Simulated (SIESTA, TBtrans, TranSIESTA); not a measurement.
# 1,4-butanediamine between two C chains (relaxed at zero bias, lead layers held): electron transport, part 3 of 5

Wanted: T(E) and the current-voltage curve of 1,4-butanediamine between two C chains (relaxed at zero bias, lead layers held). The current runs along the third cell vector; the first and last atoms are layers of the leads.

SIESTA 5.4.2, TranSIESTA 5.4.2 and TBtrans 5.4.2; PBE, numerical atomic orbitals (DZP), PseudoDojo norm-conserving files converted to PSML; Green functions with half-infinite leads (the session's first sound run).

So far, transmission at the Fermi level: step 5 (transmission at zero bias, case first run) 5.1e-4. Also open channels of the lead: step 5 2.00.

### Step 6. The open system under bias, case first run, bias 0.1 V

This step: PBE, numerical atomic orbitals (DZP), PseudoDojo norm-conserving files converted to PSML; open system by non-equilibrium Green functions (TranSIESTA 5.4.2).

The lower lead's level is set to +0.05 eV and the upper one's to -0.05 eV. The run starts from the density of the voltage before, since a large jump in bias often fails to converge.

File DEV.fdf:

```
SystemLabel DEV
NumberOfAtoms 34
NumberOfSpecies 3
%block ChemicalSpeciesLabel
  1 6 C
  2 7 N
  3 1 H
%endblock ChemicalSpeciesLabel
LatticeConstant 1.0 Ang
%block LatticeVectors
  9.000000 0.000000 0.000000
  0.000000 9.000000 0.000000
  0.000000 0.000000 27.873233
%endblock LatticeVectors
AtomicCoordinatesFormat Ang
%block AtomicCoordinatesAndAtomicSpecies
  4.500000 4.500000 0.640000 1
  4.500000 4.500000 1.920000 1
  4.500000 4.500000 3.200000 1
  4.500000 4.500000 4.480000 1
  4.500000 4.500000 5.760000 1
  4.500000 4.500000 7.040000 1
  4.481886 4.500001 8.357734 1
  4.983786 4.500003 9.593892 1
  3.953012 4.500007 10.752047 2
  3.322266 5.333634 10.706898 3
  3.322270 3.666376 10.706908 3
  5.432571 5.387819 11.900555 3
  5.432575 3.612213 11.900565 3
  4.765677 4.500016 12.012110 1
  4.002750 4.500022 13.341373 1
  3.335467 5.396690 13.411485 3
  3.335462 3.603358 13.411490 3
  5.664536 3.603355 14.461742 3
  5.664537 5.396688 14.461742 3
  4.997251 4.500022 14.531858 1
  4.234324 4.500022 15.861114 1
  3.567425 3.612221 15.972669 3
  3.567434 5.387828 15.972676 3
  5.677738 3.666382 17.166315 3
  5.677738 5.333640 17.166330 3
  5.047003 4.500011 17.121187 2
  4.016267 4.499999 18.279548 1
  4.518079 4.500002 19.515162 1
  4.500000 4.500000 20.833233 1
  4.500000 4.500000 22.113233 1
  4.500000 4.500000 23.393233 1
  4.500000 4.500000 24.673233 1
  4.500000 4.500000 25.953233 1
  4.500000 4.500000 27.233233 1
%endblock AtomicCoordinatesAndAtomicSpecies
XC.Functional GGA
XC.Authors PBE
PAO.BasisSize DZP
PAO.EnergyShift 0.01 Ry
PAO.SplitNorm 0.15
Mesh.Cutoff 300 Ry
ElectronicTemperature 300 K
Spin non-polarized
MaxSCFIterations 120
SCF.MustConverge true
SCF.DM.Tolerance 0.002
SCF.H.Tolerance 0.03 eV
TS.SCF.DM.Tolerance 0.0001
TS.SCF.H.Tolerance 3.675e-04 Ry
SCF.Mixer.Method Pulay
SCF.Mixer.Weight 0.1
SCF.Mixer.History 4
WriteMullikenPop 1
%block kgrid.MonkhorstPack
  1 0 0 0.0
  0 1 0 0.0
  0 0 6 0.0
%endblock kgrid.MonkhorstPack
%block TS.Elecs
  Left
  Right
%endblock TS.Elecs
%block TS.Elec.Left
  HS ELEC.TSHS
  DM-init bulk
  chemical-potential Left
  semi-inf-direction -A3
  electrode-position 1
  bulk true
  Eta 0.0001 eV
  Out-of-core true
  tbt.Out-of-core false
%endblock TS.Elec.Left
%block TS.Elec.Right
  HS ELEC.TSHS
  DM-init bulk
  chemical-potential Right
  semi-inf-direction +A3
  electrode-position end -1
  bulk true
  Eta 0.0001 eV
  Out-of-core true
  tbt.Out-of-core false
%endblock TS.Elec.Right
%block TS.ChemPots
  Left
  Right
%endblock TS.ChemPots
%block TS.ChemPot.Left
  mu V/2
  contour.eq
    begin
      C-Left
      T-Left
    end
%endblock TS.ChemPot.Left
%block TS.Contour.C-Left
  part circle
  from -40.0 eV + V/2 to -10 kT + V/2
  points 25
  method g-legendre
%endblock TS.Contour.C-Left
%block TS.Contour.T-Left
  part tail
  from prev to inf
  points 10
  method g-fermi
%endblock TS.Contour.T-Left
%block TS.ChemPot.Right
  mu -V/2
  contour.eq
    begin
      C-Right
      T-Right
    end
%endblock TS.ChemPot.Right
%block TS.Contour.C-Right
  part circle
  from -40.0 eV - V/2 to -10 kT - V/2
  points 25
  method g-legendre
%endblock TS.Contour.C-Right
%block TS.Contour.T-Right
  part tail
  from prev to inf
  points 10
  method g-fermi
%endblock TS.Contour.T-Right
TS.Elecs.Neglect.Principal true
TS.Contours.Eq.Pole 2.5 eV
%block TS.Contours.nEq
  neq
%endblock TS.Contours.nEq
%block TS.Contour.nEq.neq
  part line
  from -|V|/2 - 5 kT to |V|/2 + 5 kT
  delta 0.02 eV
  method mid-rule
%endblock TS.Contour.nEq.neq
SaveElectrostaticPotential true
DM.UseSaveDM true
SolutionMethod transiesta
TS.Voltage 0.1 eV
TS.SCF.dQ.Converge false
TS.Contours.nEq.Eta 0.005 eV
```

Launch:

```bash
$ OMP_NUM_THREADS=1 mpirun -n 4 siesta DEV.fdf > main.scf0.1.out
```

Output:

```text
[set-up: chosen lines alone; mixer, timer, moment and ruler lines and repeats of a warning are left out throughout]
                           *  WELCOME TO SIESTA  *
reinit: Reading from file DEV.fdf
reinit: System Label: DEV
# WARNING: This information might be incomplete!
siesta: System type = chain
initatomlists: Number of atoms, orbitals, and projectors:     34   346   236
redata: Spin configuration                          = none
redata: Mesh Cutoff                                 =   300.0000 Ry
redata: Max. number of SCF Iter                     =      120
Total number of electrons:   102.000000
siesta: k-grid: Number of k-points = 4
ts: Voltage                                         =    0.1000 Volts
ts: Electronic temperature                          =  300.000000 K
ts: Solution method                                 =    BTD
ts:           >> Electrodes <<
ts: >> Left
ts:   Semi-infinite direction for electrode         = negative wrt. E3
ts:   Chemical shift                                =    0.050000 eV
ts:   Electronic temperature                        =  300.000000 K
ts:   Bulk H, S in electrode region                 =    T
ts: >> Right
ts:   Semi-infinite direction for electrode         = positive wrt. E3
ts:   Chemical shift                                =   -0.050000 eV
ts:   Electronic temperature                        =  300.000000 K
ts:   Bulk H, S in electrode region                 =    T
ts:            >> Residual contour <<
ts:    Number of poles                              =   16
ts:    Number of poles                              =   16
ts:          >> Equilibrium contour <<
ts:         >> non-Equilibrium contour <<
 Left principal cell is perfect!
 Right principal cell is perfect!
Attempting to read DM, EDM from TSDE file... Succeeded...
                     *  WELCOME TO TRANSIESTA  *
InitMesh: MESH = 96 x 96 x 300 = 2764800
InitMesh: Mesh cutoff (required, used) =   300.000   314.456 Ry
[...]
transiesta: Charge distribution, target =    102.00000
Total charge                  [Q]  :    101.77259
Device                        [D]  :     52.15829
Left                          [E1] :    22.36501
Left                 / device [C1] :     1.62479
Right                         [E2] :    22.36501
Right                / device [C2] :     1.62449
Other                         [O]  :      1.63499
Excess charge                [dQ]  : -2.27410E-01
ts-q:         D        E1        C1        E2        C2         dQ
ts-q:    52.158    22.365     1.641    22.365     1.605 -0.231E+00
[...]
iscf     Eharris(eV)        E_KS(eV)     FreeEng(eV)     dDmax    Ef(eV) dHmax(eV)
ts-scf:    1    -5231.287534    -5231.458985    -5231.458985  0.041684 -4.533166  0.931687
ts-q:    52.163    22.365     1.578    22.365     1.658 -0.236E+00
ts-scf:    2    -5230.523032    -5231.210410    -5231.210410  0.144479 -4.533166  1.998633
ts-q:    52.169    22.365     1.629    22.365     1.626 -0.212E+00
ts-scf:    3    -5232.183197    -5231.794430    -5231.794430  0.101076 -4.533166  0.152335
ts-q:    52.159    22.365     1.626    22.365     1.623 -0.227E+00
ts-scf:    4    -5231.365984    -5231.587740    -5231.587740  0.006111 -4.533166  0.047799
ts-q:    52.157    22.365     1.625    22.365     1.624 -0.230E+00
ts-scf:    5    -5231.487585    -5231.539255    -5231.539255  0.002628 -4.533166  0.019143
ts-q:    52.158    22.365     1.625    22.365     1.624 -0.227E+00
ts-scf:    6    -5231.608414    -5231.572656    -5231.572656  0.001074 -4.533166  0.004661
ts-q:    52.158    22.365     1.625    22.365     1.624 -0.227E+00
ts-scf:    7    -5231.570209    -5231.571479    -5231.571479  0.000208 -4.533166  0.001587
ts-q:    52.158    22.365     1.625    22.365     1.624 -0.227E+00
ts-scf:    8    -5231.572702    -5231.572068    -5231.572068  0.000072 -4.533166  0.000651
SCF Convergence by DM+H criterion
max |DM_out - DM_in|         :     0.0000720633
max |H_out - H_in|      (eV) :     0.0006513038
     Q(TS) - Q(dev)          :    -0.2273753519
SCF cycle converged after 8 iterations
[...]
siesta: E_KS(eV) =            -4003.5989
[...]
Max    1.797606    constrained
[...]
Max    0.541649    constrained
[...]
transiesta: Charge distribution, target =    102.00000
Total charge                  [Q]  :    101.77262
Device                        [D]  :     52.15833
Left                          [E1] :    22.36501
Left                 / device [C1] :     1.62524
Right                         [E2] :    22.36501
Right                / device [C2] :     1.62404
Other                         [O]  :      1.63499
Excess charge                [dQ]  : -2.27375E-01
[...]
siesta: Final energy (eV):
siesta:  Band Struct. =   -1427.029148
siesta:       Kinetic =    2744.908650
siesta:       Hartree =    5802.631635
siesta:         Edftu =       0.000000
siesta:       Eso     =       0.000000
siesta:    Ext. field =       0.000000
siesta:         Exch. =   -1307.121903
siesta:         Corr. =    -116.972022
siesta:     Bulk bias =       0.000000
siesta:   Exch.-corr. =   -1424.093925
siesta:  Ion-electron =  -14200.743651
siesta:       Ion-ion =    3073.698350
siesta:       Ekinion =       0.000000
siesta: D3 dispersion =       0.000000
siesta:         Total =   -4003.598941
ts:         E-dN  =      -0.016261
ts:     Band Stru =    -830.680053
ts:       Kinetic =    1454.562304
ts:      Ion-elec =  -14138.370431
ts:         Total =   -5231.572068
siesta:         Fermi =      -4.533166
[...]
WARNING: BASIS_ENTHALPY and BASIS_HARRIS_ENTHALPY files are deprecated. They will be removed in future releases.
[...]
dhscf: Vacuum level (max, mean) =   -0.055711   -0.928605 eV
[...]
Job completed
Job completed
```

Wall time 13 s (4 MPI ranks of Arm Neoverse V1, shared host); peak memory 1.1 GiB.

Electrostatic, mean over the points within 1.5 Å of the atoms' projections. Table of potential energy less that at 0 V, bias 0.1 V by z:

```csv
z (Å),"potential energy less that at 0 V, bias 0.1 V (eV)"
0,0.0500
1,0.0489
2,0.0479
3,0.0469
4,0.0460
5,0.0454
6,0.0454
7,0.0458
8,0.0448
9,0.0421
10,0.0390
11,0.0304
12,0.0199
13,0.00911
14,-6.0e-4
15,-0.0105
16,-0.0213
17,-0.0318
18,-0.0396
19,-0.0424
20,-0.0451
21,-0.0458
22,-0.0455
23,-0.0457
24,-0.0464
25,-0.0473
26,-0.0483
27,-0.0494
```

The open region is not held to a fixed charge; it ends 0.23 electron under neutrality, which is much: levels can be shifted.

### Step 7. Transmission and current under bias, case first run, bias 0.1 V

This step: PBE, numerical atomic orbitals (DZP), PseudoDojo norm-conserving files converted to PSML; open system by non-equilibrium Green functions (TBtrans 5.4.2).

The transmission is formed anew from the Hamiltonian under bias, and the current is its integral weighted by the difference of the leads' Fermi functions.

File TBT.fdf:

```
TS.Voltage 0.1 eV
%block TBT.k
  1 0 0 0.0
  0 1 0 0.0
  0 0 1 0.0
%endblock TBT.k
%block TBT.Contour.line
  from -2.0125 eV to 2.0125 eV
  delta 0.025 eV
  method mid-rule
%endblock TBT.Contour.line
TBT.T.Bulk true
TBT.DOS.Gf true
TBT.T.Eig 3
TBT.Elecs.Eta 0.0001 eV
TBT.DOS.A true
TBT.Current.Orb true
%include DEV.fdf
```

Launch:

```bash
$ OMP_NUM_THREADS=1 mpirun -n 4 tbtrans TBT.fdf > main.tbt0.1.out
```

Output:

```text
[set-up: chosen lines alone; mixer, timer, moment and ruler lines and repeats of a warning are left out throughout]
                           *  WELCOME TO TBtrans  *
reinit: Reading from file TBT.fdf
reinit: System Label: DEV
tbt: Number of transport k-points = 1
tbt: Electronic temperature (reference)             =  300.0000 K
tbt: Voltage                                        =    0.1000 Volts
tbt:           >> Electrodes <<
tbt: >> Left
tbt:   Chemical shift                               =    0.050000 eV
tbt:   Electronic temperature                       =  300.000000 K
tbt:   Electrode self-energy imaginary Eta          =  0.1000E-03 eV
tbt: >> Right
tbt:   Chemical shift                               =   -0.050000 eV
tbt:   Electronic temperature                       =  300.000000 K
tbt:   Electrode self-energy imaginary Eta          =  0.1000E-03 eV
ts:              >> TBtrans contour <<
 Left principal cell is perfect!
 Right principal cell is perfect!
Region (22): [A]-device
  [ 7 -- 28 ]
  [ 1 -- 6 ]
  [ 7 -- 14 ]
  [ 29 -- 34 ]
  [ 21 -- 28 ]
Region (3): [TRI] device region
tbt: [memory] sum of electrode and sparse: 2.273 MB
tbt: Estimated file size of DEV.TBT.nc: 16.640 MB
[...]
Currents (ensure entire Fermi function window):
Left -> Right, V [V] / I [A]: 0.100000     V / 0.197922E-08 A
Left -> Right, V [V] / P [W]: 0.100000     V / -.904189E-10 W
```

The job ended after 3.3 s (4 MPI ranks; peak memory 0.19 GiB).

This step gave:

```yaml
transmission_at_the_fermi_level: 5.09e-4
current: 3.96e-9 A, both spins
```

One spin; bias 0.1 V. Transmission against energy, zero at the mean Fermi level:

```csv
energy (eV),transmission
-2.000,3.9e-4
-1.800,2.6e-4
-1.600,1.8e-4
-1.400,1.4e-4
-1.200,1.3e-4
-1.000,1.4e-4
-0.800,1.7e-4
-0.600,2.1e-4
-0.400,2.8e-4
-0.200,3.8e-4
0.000,5.1e-4
0.200,6.7e-4
0.400,8.9e-4
0.600,0.00117
0.800,0.00154
1.000,0.00205
1.200,0.00279
1.400,0.00393
1.600,0.00580
1.800,0.00916
2.000,0.0159
```

The current is 3.96 nA for both spins, so I/V is 5.1e-4 G0. TBtrans prints one spin, half of that. By hand: Landauer's sum over the window from -0.05 to 0.05 eV: T at five even points is 4.7e-4, 4.9e-4, 5.1e-4, 5.3e-4, 5.5e-4, Simpson's rule gives a mean of 5.1e-4, and I ≈ 77.48 µS × 5.1e-4 × 0.1 V = 3.95 nA, with sharp Fermi edges.

### Step 8. Self-consistent junction under bias, case first run, bias 0.2 V

This step: PBE, numerical atomic orbitals (DZP), PseudoDojo norm-conserving files converted to PSML; open system by non-equilibrium Green functions (TranSIESTA 5.4.2).

The bias moves on to 0.2 V from the last converged density.

DEV.fdf, as its differences from that of step 6:

```diff
@@ -158,3 +158,3 @@
 SolutionMethod transiesta
-TS.Voltage 0.1 eV
+TS.Voltage 0.2 eV
 TS.SCF.dQ.Converge false
```

Launch:

```bash
$ OMP_NUM_THREADS=1 mpirun -n 4 siesta DEV.fdf > main.scf0.2.out
```

Output:

```text
[...]
initatomlists: Number of atoms, orbitals, and projectors:     34   346   236
siesta: k-grid: Number of k-points = 4
ts: Voltage                                         =    0.2000 Volts
Attempting to read DM, EDM from TSDE file... Succeeded...
InitMesh: MESH = 96 x 96 x 300 = 2764800
[...]
iscf     Eharris(eV)        E_KS(eV)     FreeEng(eV)     dDmax    Ef(eV) dHmax(eV)
[...]
ts-scf:    5    -5231.495681    -5231.539666    -5231.539666  0.002595 -4.533166  0.018463
ts-q:    52.158    22.365     1.626    22.365     1.624 -0.227E+00
[...]
ts-q:    52.158    22.365     1.626    22.365     1.624 -0.227E+00
ts-scf:    8    -5231.572240    -5231.571786    -5231.571786  0.000082 -4.533166  0.000702
[...]
SCF Convergence by DM+H criterion
max |DM_out - DM_in|         :     0.0000821074
max |H_out - H_in|      (eV) :     0.0007020271
     Q(TS) - Q(dev)          :    -0.2273194263
SCF cycle converged after 8 iterations
Total charge                  [Q]  :    101.77268
Excess charge                [dQ]  : -2.27319E-01
siesta:         Total =   -4003.598659
siesta:         Fermi =      -4.533166
dhscf: Vacuum level (max, mean) =   -0.005711   -0.928488 eV
Job completed
```

The job ended after 13 s (4 MPI ranks; peak memory 1.1 GiB).

Electrostatic, mean over the points within 1.5 Å of the atoms' projections. Potential energy less that at 0 V, bias 0.2 V against z:

z (Å), potential energy less that at 0 V, bias 0.2 V (eV) and a bar from the least value:
```
        0      0.100 ##############################
        1      0.098 ##############################
        2      0.096 #############################
        3      0.094 #############################
        4      0.092 #############################
        5      0.091 #############################
        6      0.091 #############################
        7      0.092 #############################
        8      0.089 ############################
        9      0.084 ############################
       10      0.078 ###########################
       11      0.061 ########################
       12      0.040 #####################
       13      0.018 ##################
       14     -0.001 ###############
       15     -0.021 ############
       16     -0.042 #########
       17     -0.063 #####
       18     -0.079 ###
       19     -0.085 ##
       20     -0.090 #
       21     -0.092 #
       22     -0.091 #
       23     -0.091 #
       24     -0.093 #
       25     -0.095 #
       26     -0.097 
       27     -0.099
```

The open region is not held to a fixed charge; it ends 0.23 electron under neutrality, which is much: levels can be shifted.

### Step 9. Transmission and current under bias, case first run, bias 0.2 V

This step: PBE, numerical atomic orbitals (DZP), PseudoDojo norm-conserving files converted to PSML; open system by non-equilibrium Green functions (TBtrans 5.4.2).

TBT.fdf, as its differences from that of step 7:

```diff
@@ -1,2 +1,2 @@
-TS.Voltage 0.1 eV
+TS.Voltage 0.2 eV
 %block TBT.k
```

Launch:

```bash
$ OMP_NUM_THREADS=1 mpirun -n 4 tbtrans TBT.fdf > main.tbt0.2.out
```

Output:

```text
[set-up: chosen lines alone; mixer, timer, moment and ruler lines and repeats of a warning are left out throughout]
                           *  WELCOME TO TBtrans  *
reinit: Reading from file TBT.fdf
reinit: System Label: DEV
tbt: Number of transport k-points = 1
tbt: Electronic temperature (reference)             =  300.0000 K
tbt: Voltage                                        =    0.2000 Volts
tbt:           >> Electrodes <<
tbt: >> Left
tbt:   Chemical shift                               =    0.100000 eV
tbt:   Electronic temperature                       =  300.000000 K
[...]
tbt:   Electronic temperature                       =  300.000000 K
tbt:   Electrode self-energy imaginary Eta          =  0.1000E-03 eV
ts:              >> TBtrans contour <<
 Left principal cell is perfect!
 Right principal cell is perfect!
Region (22): [A]-device
  [ 7 -- 28 ]
  [ 1 -- 6 ]
  [ 7 -- 14 ]
  [ 29 -- 34 ]
  [ 21 -- 28 ]
Region (3): [TRI] device region
tbt: [memory] sum of electrode and sparse: 2.273 MB
tbt: Estimated file size of DEV.TBT.nc: 16.640 MB
[...]
Currents (ensure entire Fermi function window):
Left -> Right, V [V] / I [A]: 0.200000     V / 0.395178E-08 A
Left -> Right, V [V] / P [W]: 0.200000     V / -.363986E-09 W
```

Run time: 3.3 s. Hardware: 4 MPI ranks; peak memory 0.19 GiB.

One spin; bias 0.2 V. Transmission against energy, zero at the mean Fermi level:

```csv
energy (eV),transmission
-2.000,3.9e-4
-1.900,3.1e-4
-1.800,2.6e-4
-1.700,2.1e-4
-1.600,1.8e-4
-1.500,1.6e-4
-1.400,1.4e-4
-1.300,1.3e-4
-1.200,1.3e-4
-1.100,1.3e-4
-1.000,1.4e-4
-0.900,1.5e-4
-0.800,1.7e-4
-0.700,1.9e-4
-0.600,2.1e-4
-0.500,2.4e-4
-0.400,2.8e-4
-0.300,3.3e-4
-0.200,3.8e-4
-0.100,4.4e-4
0.000,5.1e-4
0.100,5.8e-4
0.200,6.7e-4
0.300,7.7e-4
0.400,8.9e-4
0.500,0.00101
0.600,0.00116
0.700,0.00133
0.800,0.00153
0.900,0.00177
1.000,0.00205
1.100,0.00238
1.200,0.00279
1.300,0.00330
1.400,0.00393
1.500,0.00475
1.600,0.00581
1.700,0.00723
1.800,0.00919
1.900,0.0120
2.000,0.0160
```

The current is 7.90 nA for both spins, so I/V is 5.1e-4 G0. TBtrans prints one spin, half of that. By hand: Landauer's sum over the window from -0.1 to 0.1 eV: T at five even points is 4.4e-4, 4.7e-4, 5.1e-4, 5.4e-4, 5.8e-4, Simpson's rule gives a mean of 5.1e-4, and I ≈ 77.48 µS × 5.1e-4 × 0.2 V = 7.89 nA, with sharp Fermi edges.

(Part 3 of 5 ends here.)

[Logs are printed without paths, hosts, clocks, repeated set-up lines and the standing remarks that a program may print on its own settings, such as how far it seeks lower states.]

[Hosts, paths, dates, database ids (printed as entryN), source tags and the programs' standing remarks are cut or masked in the printed files.]

[The hand estimate by Mott's formula is printed only where it lies within 25 % of the full integral.]
